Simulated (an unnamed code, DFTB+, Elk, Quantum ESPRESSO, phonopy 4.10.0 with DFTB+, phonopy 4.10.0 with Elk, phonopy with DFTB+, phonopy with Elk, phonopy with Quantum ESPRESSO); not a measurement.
# SrOs (Pm-3m): frozen phonons in the unit cell, part 2 of 2

Wanted: relaxed cell and Γ modes of SrOs (Pm-3m), from more than one program.

Quantum ESPRESSO 7.5; DFT PBE, scalar-relativistic, plane waves, SSSP efficiency pseudopotentials (first level; the others are named where they enter).

So far, highest optical zone-centre mode (no LO-TO term) (cm⁻¹): step 5 (from forces to phonons, Quantum ESPRESSO PBE (own cell)) 149.

The structure was built from a prototype and need not be the compound's stable phase.

### Step 7. From forces to phonons, Elk PBE

Level of this step: DFT PBE, all-electron LAPW, scalar-relativistic valence (phonopy 4.10.0 with Elk).

Input file phonons.py:

```python
import numpy as np
import phonopy

ph = phonopy.load('phonopy_disp.yaml', produce_fc=False, is_nac=False)
f = np.load('forces.npy')
ph.forces = f - f.mean(axis=1, keepdims=True)
ph.produce_force_constants()
ph.symmetrize_force_constants()
ph.run_qpoints([[0, 0, 0]])
print('THz', np.round(ph.qpoints.frequencies[0], 3))
ph.set_irreps([0, 0, 0], degeneracy_tolerance=0.05)
ph.show_irreps()
```

The run is started by

```
python phonons.py
```

What it wrote:

```text
THz [0.   0.   0.   4.61 4.61 4.61]

-------------------------------
  Irreducible representations
-------------------------------
q-point: [0. 0. 0.]
Point group: m-3m
Point group at q-point: m-3m

Original rotation matrices:

     1         2         3         4         5         6
 --------  --------  --------  --------  --------  --------
  1  0  0  -1  0  0   0 -1  0   0  1  0  -1  0  0   1  0  0
  0  1  0   0 -1  0   1  0  0  -1  0  0   0 -1  0   0  1  0
  0  0  1   0  0 -1   0  0  1   0  0 -1   0  0  1   0  0 -1

     7         8         9        10        11        12
 --------  --------  --------  --------  --------  --------
  0  1  0   0 -1  0   1  0  0  -1  0  0   0 -1  0   0  1  0
 -1  0  0   1  0  0   0 -1  0   0  1  0  -1  0  0   1  0  0
  0  0  1   0  0 -1   0  0 -1   0  0  1   0  0 -1   0  0  1

    13        14        15        16        17        18
 --------  --------  --------  --------  --------  --------
 -1  0  0   1  0  0   0  1  0   0 -1  0   0  0  1   0  0 -1
  0  1  0   0 -1  0   1  0  0  -1  0  0   1  0  0  -1  0  0
  0  0 -1   0  0  1   0  0 -1   0  0  1   0  1  0   0 -1  0

    19        20        21        22        23        24
 --------  --------  --------  --------  --------  --------
  0  0  1   0  0 -1   0  0  1   0  0 -1   0  0  1   0  0 -1
  0 -1  0   0  1  0  -1  0  0   1  0  0   0  1  0   0 -1  0
  1  0  0  -1  0  0   0 -1  0   0  1  0  -1  0  0   1  0  0

    25        26        27        28        29        30
 --------  --------  --------  --------  --------  --------
  0  0 -1   0  0  1   0  0 -1   0  0  1   0  0 -1   0  0  1
  1  0  0  -1  0  0   0 -1  0   0  1  0  -1  0  0   1  0  0
  0 -1  0   0  1  0  -1  0  0   1  0  0   0  1  0   0 -1  0

    31        32        33        34        35        36
 --------  --------  --------  --------  --------  --------
  0  0 -1   0  0  1   0  1  0   0 -1  0   1  0  0  -1  0  0
[...]
37        38        39        40        41        42
 --------  --------  --------  --------  --------  --------
[...]
43        44        45        46        47        48
 --------  --------  --------  --------  --------  --------
[...]
Transformation matrix:

 1.000  0.000  0.000
 0.000  1.000  0.000
 0.000  0.000  1.000

Rotation matrices after transformation matrix:

     E         i        C4        S4       C4^2       sgh
 --------  --------  --------  --------  --------  --------
[...]
C4        S4       C4^2       sgh       C2        sgd
 --------  --------  --------  --------  --------  --------
[...]
C4^2       sgh       C2        sgd       C3        S6
 --------  --------  --------  --------  --------  --------
[...]
C2        sgd       C3        S6        C4        S4
 --------  --------  --------  --------  --------  --------
[...]
C3        S6        C2        sgd       C3        S6
 --------  --------  --------  --------  --------  --------
[...]
C4        S4        C3        S6        C4        S4
 --------  --------  --------  --------  --------  --------
[...]
0  1  0   0 -1  0   0  0  1   0  0 -1   0  0  1   0  0 -1
  1  0  0  -1  0  0   1  0  0  -1  0  0   0 -1  0   0  1  0

    C3        S6        C2        sgd       C3        S6
 --------  --------  --------  --------  --------  --------
  0 -1  0   0  1  0  -1  0  0   1  0  0   0 -1  0   0  1  0
  0  0  1   0  0 -1   0  0  1   0  0 -1   0  0 -1   0  0  1
 -1  0  0   1  0  0   0  1  0   0 -1  0   1  0  0  -1  0  0

    C2        sgd       C3        S6        C4        S4
 --------  --------  --------  --------  --------  --------
 -1  0  0   1  0  0   0  1  0   0 -1  0   1  0  0  -1  0  0
  0  0 -1   0  0  1   0  0 -1   0  0  1   0  0 -1   0  0  1
  0 -1  0   0  1  0  -1  0  0   1  0  0   0  1  0   0 -1  0

Character table:

  1 (   0.000): T1u
    ( 3,   0.0) ( 3, 180.0) ( 1,   0.0) ( 1, 180.0) ( 1, 180.0) ( 1,   0.0)
    ( 1,   0.0) ( 1, 180.0) ( 1, 180.0) ( 1,   0.0) ( 1, 180.0) ( 1,   0.0)
    ( 1, 180.0) ( 1,   0.0) ( 1, 180.0) ( 1,   0.0) ( 0,   0.0) ( 0,   0.0)
    ( 1, 180.0) ( 1,   0.0) ( 0,   0.0) ( 0,   0.0) ( 1,   0.0) ( 1, 180.0)
    ( 0,   0.0) ( 0,   0.0) ( 1, 180.0) ( 1,   0.0) ( 0,   0.0) ( 0,   0.0)
    ( 1,   0.0) ( 1, 180.0) ( 0,   0.0) ( 0,   0.0) ( 1,   0.0) ( 1, 180.0)
    ( 0,   0.0) ( 0,   0.0) ( 1, 180.0) ( 1,   0.0) ( 0,   0.0) ( 0,   0.0)
    ( 1, 180.0) ( 1,   0.0) ( 0,   0.0) ( 0,   0.0) ( 1,   0.0) ( 1, 180.0)

  4 (   4.610): T1u
    ( 3,   0.0) ( 3, 180.0) ( 1,   0.0) ( 1, 180.0) ( 1, 180.0) ( 1,   0.0)
    ( 1,   0.0) ( 1, 180.0) ( 1, 180.0) ( 1,   0.0) ( 1, 180.0) ( 1,   0.0)
    ( 1, 180.0) ( 1,   0.0) ( 1, 180.0) ( 1,   0.0) ( 0,   0.0) ( 0,   0.0)
    ( 1, 180.0) ( 1,   0.0) ( 0,   0.0) ( 0,   0.0) ( 1,   0.0) ( 1, 180.0)
    ( 0,   0.0) ( 0,   0.0) ( 1, 180.0) ( 1,   0.0) ( 0,   0.0) ( 0,   0.0)
    ( 1,   0.0) ( 1, 180.0) ( 0,   0.0) ( 0,   0.0) ( 1,   0.0) ( 1, 180.0)
    ( 0,   0.0) ( 0,   0.0) ( 1, 180.0) ( 1,   0.0) ( 0,   0.0) ( 0,   0.0)
    ( 1, 180.0) ( 1,   0.0) ( 0,   0.0) ( 0,   0.0) ( 1,   0.0) ( 1, 180.0)
```

Numbers from this step:

```
highest optical zone-centre mode (no LO-TO term) : 153.8 cm⁻¹
lowest optical zone-centre mode                  : 153.8 cm⁻¹
```

No LO-TO term; unit eigenvectors of the mass-weighted matrix. The modes at Γ (shares of kinetic energy by element, %):

```tsv
mode	frequency (cm⁻¹)	symmetry	Os %	Sr %
1	0.0	T1u	68	32
2	0.0	T1u	68	32
3	0.0	T1u	68	32
4	153.8	T1u	32	68
5	153.8	T1u	32	68
6	153.8	T1u	32	68
```

The highest optical mode goes from 149 cm⁻¹ in the first level to 154 cm⁻¹ in the same cell.

### Step 8. The two compared: Quantum ESPRESSO PBE SSSP efficiency 45 (own cell) and Elk PBE

Both runs label their modes, so like is set beside like.

Worked out from the results:

| Quantity | Value |
| --- | --- |
| root-mean-square difference | 4.76 cm⁻¹ |
| largest difference | 4.76 cm⁻¹ |

Optical modes, paired by symmetry label. Frequencies side by side, by row:

```tsv
q (reciprocal lattice)	mode	Quantum ESPRESSO PBE SSSP efficiency 45 (own cell) (cm⁻¹)	Elk PBE (cm⁻¹)
0 0 0	4	149	153.8
0 0 0	5	149	153.8
0 0 0	6	149	153.8
```

The largest difference on the solved modes is 4.8 cm⁻¹, 3.2 % of the first level's highest frequency, on a mode that goes from 149 to 154 cm⁻¹.

### Step 9. Forces on displaced atoms, DFTB+ GFN1-xTB

Extended tight binding keeps a minimal basis and fitted matrix elements, to save cost against DFT; its parameters were fitted to molecules.

This step: GFN1-xTB tight binding, periodic (DFTB+ 25.1).

Input file forces.py:

```python
import os
import numpy as np
from ase.io import read, write
from ase.calculators.dftb import Dftb
from glob import glob

def calculator(label):
    return Dftb(label=label, directory=label, kpts={'size': (8, 8, 8), 'gamma': True}, Hamiltonian_='xTB', Hamiltonian_Method='GFN1-xTB',
                Hamiltonian_SCCTolerance=1e-8, Hamiltonian_MaxSCCIterations=200, Hamiltonian_Filling='Fermi { Temperature [K] = 1160 }',
                Hamiltonian_Mixer='Broyden { MixingParameter = 0.2 }')

forces = []
for name in sorted(glob('POSCAR-*')):
    atoms = read(name, format='vasp')
    atoms.calc = calculator(name.replace('POSCAR', 'disp'))
    forces.append(atoms.get_forces())
    print(name, 'energy', round(atoms.get_potential_energy(), 6), 'eV  largest force', round(float(abs(forces[-1]).max()), 5), 'eV/A', flush=True)
np.save('forces.npy', np.array(forces))
```

Input file POSCAR:

```
Os Sr
 1.0000000000000000
     3.6069065999999985    0.0000000000000000    0.0000000000000000
     0.0000000000000000    3.6069065999999985    0.0000000000000000
     0.0000000000000000    0.0000000000000000    3.6069065999999985
 Os  Sr 
   1   1
Direct
  0.0000000000000000  0.0000000000000000  0.0000000000000000
  0.5000000000000000  0.5000000000000000  0.5000000000000000
```

Input file displace.py:

```python
import phonopy
from phonopy.interface.calculator import read_crystal_structure, write_supercells_with_displacements

cell, info = read_crystal_structure('POSCAR', interface_mode='vasp')
ph = phonopy.Phonopy(cell, supercell_matrix=[1, 1, 1], primitive_matrix='P')
ph.generate_displacements(distance=0.02)
write_supercells_with_displacements('vasp', ph.supercell, ph.supercells_with_displacements)
ph.save('phonopy_disp.yaml')
print(len(ph.supercells_with_displacements), 'displaced supercells of', len(ph.supercell), 'atoms')
```

The run is started by

```
python displace.py
OMP_NUM_THREADS=2 python forces.py
```

What it wrote:

```text
POSCAR-001 energy -107.636611 eV  largest force 0.09953 eV/A
POSCAR-002 energy -107.636611 eV  largest force 0.09953 eV/A
```

Worked out from the results:

- net force left over, by displaced cell: 0, 0 eV/Å

The largest force component is 0.100 eV/Å.

### Step 10. Force constants by phonopy, DFTB+ GFN1-xTB

phonons.py is that of step 7.

The run is started by

```
python phonons.py
```

What it wrote:

```text
THz [0.    0.    0.    4.503 4.503 4.503]

-------------------------------
  Irreducible representations
-------------------------------
q-point: [0. 0. 0.]
Point group: m-3m
Point group at q-point: m-3m

Original rotation matrices:

     1         2         3         4         5         6
 --------  --------  --------  --------  --------  --------
  1  0  0  -1  0  0   0 -1  0   0  1  0  -1  0  0   1  0  0
  0  1  0   0 -1  0   1  0  0  -1  0  0   0 -1  0   0  1  0
  0  0  1   0  0 -1   0  0  1   0  0 -1   0  0  1   0  0 -1

     7         8         9        10        11        12
 --------  --------  --------  --------  --------  --------
[...]
13        14        15        16        17        18
 --------  --------  --------  --------  --------  --------
[...]
37        38        39        40        41        42
[...]
43        44        45        46        47        48
[...]
Transformation matrix:

 1.000  0.000  0.000
 0.000  1.000  0.000
 0.000  0.000  1.000

Rotation matrices after transformation matrix:

[...]
C4        S4       C4^2       sgh       C2        sgd
[...]
C4^2       sgh       C2        sgd       C3        S6
[...]
C2        sgd       C3        S6        C4        S4
[...]
C3        S6        C2        sgd       C3        S6
[...]
C4        S4        C3        S6        C4        S4
[...]
C3        S6        C2        sgd       C3        S6
 --------  --------  --------  --------  --------  --------
[...]
C2        sgd       C3        S6        C4        S4
 --------  --------  --------  --------  --------  --------
[...]
0  0 -1   0  0  1   0  0 -1   0  0  1   0  0 -1   0  0  1
  0 -1  0   0  1  0  -1  0  0   1  0  0   0  1  0   0 -1  0

Character table:

  1 (  -0.000): T1u
    ( 3,   0.0) ( 3, 180.0) ( 1,   0.0) ( 1, 180.0) ( 1, 180.0) ( 1,   0.0)
    ( 1,   0.0) ( 1, 180.0) ( 1, 180.0) ( 1,   0.0) ( 1, 180.0) ( 1,   0.0)
    ( 1, 180.0) ( 1,   0.0) ( 1, 180.0) ( 1,   0.0) ( 0,   0.0) ( 0,   0.0)
[...]
4 (   4.503): T1u
[...]
( 0,   0.0) ( 0,   0.0) ( 1, 180.0) ( 1,   0.0) ( 0,   0.0) ( 0,   0.0)
    ( 1, 180.0) ( 1,   0.0) ( 0,   0.0) ( 0,   0.0) ( 1,   0.0) ( 1, 180.0)
```

Numbers from this step:

| Property | Result |
| --- | --- |
| highest optical zone-centre mode (no LO-TO term) | 150.2 cm⁻¹ |
| lowest optical zone-centre mode | 150.2 cm⁻¹ |

No LO-TO term; unit eigenvectors of the mass-weighted matrix. Modes at Γ, with each element's share of the kinetic energy:

```tsv
mode	frequency (cm⁻¹)	symmetry	Os %	Sr %
1	0.0	T1u	68	32
2	0.0	T1u	68	32
3	0.0	T1u	68	32
4	150.2	T1u	32	68
5	150.2	T1u	32	68
6	150.2	T1u	32	68
```

The highest optical mode goes from 149.0 cm⁻¹ in the first level to 150.2 cm⁻¹ in the same cell, which was relaxed with PBE and not with GFN1-xTB.

### Step 11. Side by side: Quantum ESPRESSO PBE SSSP efficiency 45 (own cell) and DFTB+ GFN1-xTB

Modes are paired by rank here, not by symmetry.

Numbers from this step:

```yaml
root_mean_square_difference: 1.18 cm⁻¹
largest_difference: 1.18 cm⁻¹
```

Mode numbers are those of the first run; the acoustic modes at Γ are left out. Frequencies side by side, by row:

```tsv
q (reciprocal lattice)	mode	Quantum ESPRESSO PBE SSSP efficiency 45 (own cell) (cm⁻¹)	DFTB+ GFN1-xTB (cm⁻¹)
0 0 0	4	149	150.2
0 0 0	5	149	150.2
0 0 0	6	149	150.2
```

The largest difference on the solved modes is 1.18 cm⁻¹, 0.79 % of the first level's highest frequency.

### Step 12. The ladder

Results are set side by side.

Optical modes at the zone centre, no LO-TO term. Levels:

```tsv
level	volume (Å³/atom)	highest (cm⁻¹)	median (cm⁻¹)	lowest optical (cm⁻¹)	imaginary modes
Quantum ESPRESSO PBE SSSP efficiency 45 (own cell)	23.46	149	149	149	0
Elk PBE	23.46	153.8	153.8	153.8	0
DFTB+ GFN1-xTB	23.46	150.2	150.2	150.2	0
```

The highest mode spans 149.0 to 153.8 cm⁻¹ over the rows.

### Step 13. What came out

- space group after relaxation: Pm-3m
- highest and lowest optical mode, Quantum ESPRESSO PBE SSSP efficiency 45 (own cell): 149 and 149 cm⁻¹
- highest and lowest optical mode, Elk PBE: 154 and 154 cm⁻¹
- highest and lowest optical mode, DFTB+ GFN1-xTB: 150 and 150 cm⁻¹
- highest optical zone-centre mode (no LO-TO term) (first level): 149.0 cm⁻¹

In words: With Quantum ESPRESSO PBE the optical modes of SrOs at the zone centre lie at 149 cm⁻¹, so it is stable at Γ. In the first level's cell, DFTB+ GFN1-xTB misses Quantum ESPRESSO PBE SSSP efficiency 45 by 0.79 %, and Elk PBE, the farthest, misses it by 3.2 % of its highest frequency (root mean square). Elk PBE and DFTB+ GFN1-xTB stand 2.4 % apart by the same measure. Elk is the one all-electron program here; DFTB+ GFN1-xTB comes nearest to it, within 2.4 %. The levels ran on unlike k meshes (10×10×10, 12×12×12 and 8×8×8), which enters the differences in a metal. Where modes are paired by rank, a crossing of modes can hide larger changes than these shares show. No row of the table has an imaginary mode at the zone centre; other wavevectors were not solved. Fitted and semiempirical models are trusted only near the systems that they were fitted to. These are harmonic frequencies at zero temperature: anharmonic shifts and linewidths and thermal expansion are left out. Spin-orbit coupling is left out, which can matter for the heavy elements here. In a metal the frequencies hang on the k mesh and the smearing, most of all near Kohn anomalies. The structure is a hypothetical one, built on a prototype. The electrons are smeared by 0.0999611 and 0.1 eV in the forces, which acts like an electron temperature; in a metal or semimetal, modes can move by several per cent with it and with the k mesh.

[Host names and launcher messages were left out of these logs when they were recorded.]

[Logs are printed without paths, hosts, clocks, repeated set-up lines and the standing remarks that a program may print on its own settings, such as how far it seeks lower states.]

[Hosts, paths, dates, database ids (printed as entryN), source tags and the programs' standing remarks are cut or masked in the printed files.]
